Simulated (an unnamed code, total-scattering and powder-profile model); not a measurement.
**Reading a pair distribution function**

The sample is crystalline In3SbO4. G(r) = 4πr[ρ(r) − ρ₀] is calculated in real space: each pair gives a Gaussian of variance (Ui + Uj)(1 − δ₂/r² + Qbroad²r²) and weight bi bj/⟨b⟩², damped by exp(−(Qdamp r)²/2) and cut at Qmax. Settings: X-ray weights (bi = Z), Uiso Sb 0.0031, In 0.0042, O 0.0057 Å², Qmax 18 Å⁻¹, Qdamp 0.02 Å⁻¹, Qbroad 0.01 Å⁻¹, δ₂ 2.5 Å², r up to 20.0 Å.

```text
 0.90  -0.23   1.00  -0.21   1.10  -1.20   1.20  -0.90
 1.30  -0.21   1.40  -0.99   1.50  -1.45   1.60  -0.65
 1.70  -0.73   1.80  -1.18   1.90  -0.02   2.00   0.43
 2.10  -1.53   2.20  -2.25   2.30  -0.69   2.40  -0.98
 2.50  -2.62   2.60  -1.43   2.70   0.57   2.80  -0.24
 2.90  -1.01   3.00  -0.37   3.10  -1.97   3.20  -3.10
 3.30   2.81   3.40  10.29   3.50   8.53   3.60   0.84
 3.70  -2.53   3.80  -1.90   3.90  -2.12   4.00  -2.15
 4.10  -1.54   4.20  -2.63   4.30  -3.34   4.40  -1.90
 4.50  -2.51   4.60  -4.00   4.70   1.83   4.80  11.71
 4.90  11.98   5.00   2.91   5.10  -2.20   5.20  -0.98
 5.30  -1.26   5.40  -3.10   5.50  -2.54   5.60  -2.27
 5.70  -3.26   5.80  -0.54   5.90   4.72   6.00   4.83
 6.10  -0.10   6.20  -3.01   6.30  -2.37   6.40  -1.78
 6.50  -2.34   6.60  -2.70   6.70  -1.53   6.80   1.27
 6.90   2.24   7.00  -1.41   7.10  -5.01   7.20  -3.95
 7.30  -2.88   7.40  -4.45   7.50  -0.43   7.60  10.86
 7.70  15.39   7.80   6.51   7.90  -3.23   8.00  -4.88
 8.10  -4.06   8.20  -2.48   8.30   5.24   8.40  13.53
 8.50  10.49   8.60  -0.30   8.70  -5.50   8.80  -4.14
 8.90  -4.33   9.00  -6.26   9.10  -5.29   9.20  -3.10
 9.30  -3.22   9.40  -3.82   9.50  -2.33   9.60   0.12
 9.70   1.78   9.80   1.48   9.90  -2.00  10.00  -5.87
10.10  -3.35  10.20   6.06  10.30  12.46  10.40   7.98
10.50  -2.17  10.60  -6.80  10.70  -2.17  10.80   5.55
10.90   7.66  11.00   1.55  11.10  -5.69  11.20  -4.67
11.30   3.45  11.40   7.52  11.50   2.56  11.60  -3.96
11.70  -4.89  11.80  -2.49
```
(pairs of r in Å and G in Å⁻²)

**Question.** Assign the peaks at low r and give the coordination.

| maximum (Å) | G (Å⁻²) | heaviest pairs near it |
| --- | --- | --- |
| 1.97 | 0.6 | Sb–O 1.915 Å, 4 per Sb on average |
| 2.72 | 0.6 | In–O 2.807 Å, 4 per In on average |
| 3.43 | 10.9 | Sb–In 3.437 Å, 6 per Sb on average; In–In 3.437 Å, 4 per In on average; In–O 3.478 Å, 4 per In on average |

Weights bi bj/⟨b⟩² an atom pair: Sb–Sb 3.15, Sb–In 3.02, Sb–O 0.49, In–In 2.90, In–O 0.47, O–O 0.08.

Further pairs under 3.3 Å, not among the heaviest above: O–O 3.127 Å, 3 per O.

Some elements scatter nearly alike (Sb and In), so their split among the neighbours comes from the model, not from G(r).

Below the shortest distance G follows −4πρ₀r with ρ₀ = 0.0493 Å⁻³, a slope of -0.619 Å⁻³. The cut at Qmax adds ripples of period 2π/Qmax = 0.35 Å.

The structure:

Space group I-43m (no. 217), a = 6.8742 Å.

```
site  atom       x       y       z
  2a    Sb       0       0       0
  6b    In       0     1/2       0
  8c     O  0.1608  0.8392  0.1608
```

The structure is made up (other elements in a known structure type) and was relaxed with DFT (PBE) in that symmetry; it need not be stable.

Measured cost: 17 s on 4 threads of Arm Neoverse V2, shared host (unnamed code, cell relaxation, PBE, In3SbO4, 8 atoms, k-mesh 6×6×6, cutoff 420 eV).

[Logs are printed without paths, hosts, clocks, repeated set-up lines and the standing remarks that a program may print on its own settings, such as how far it seeks lower states.]

[A formula made up here can match a known compound.]
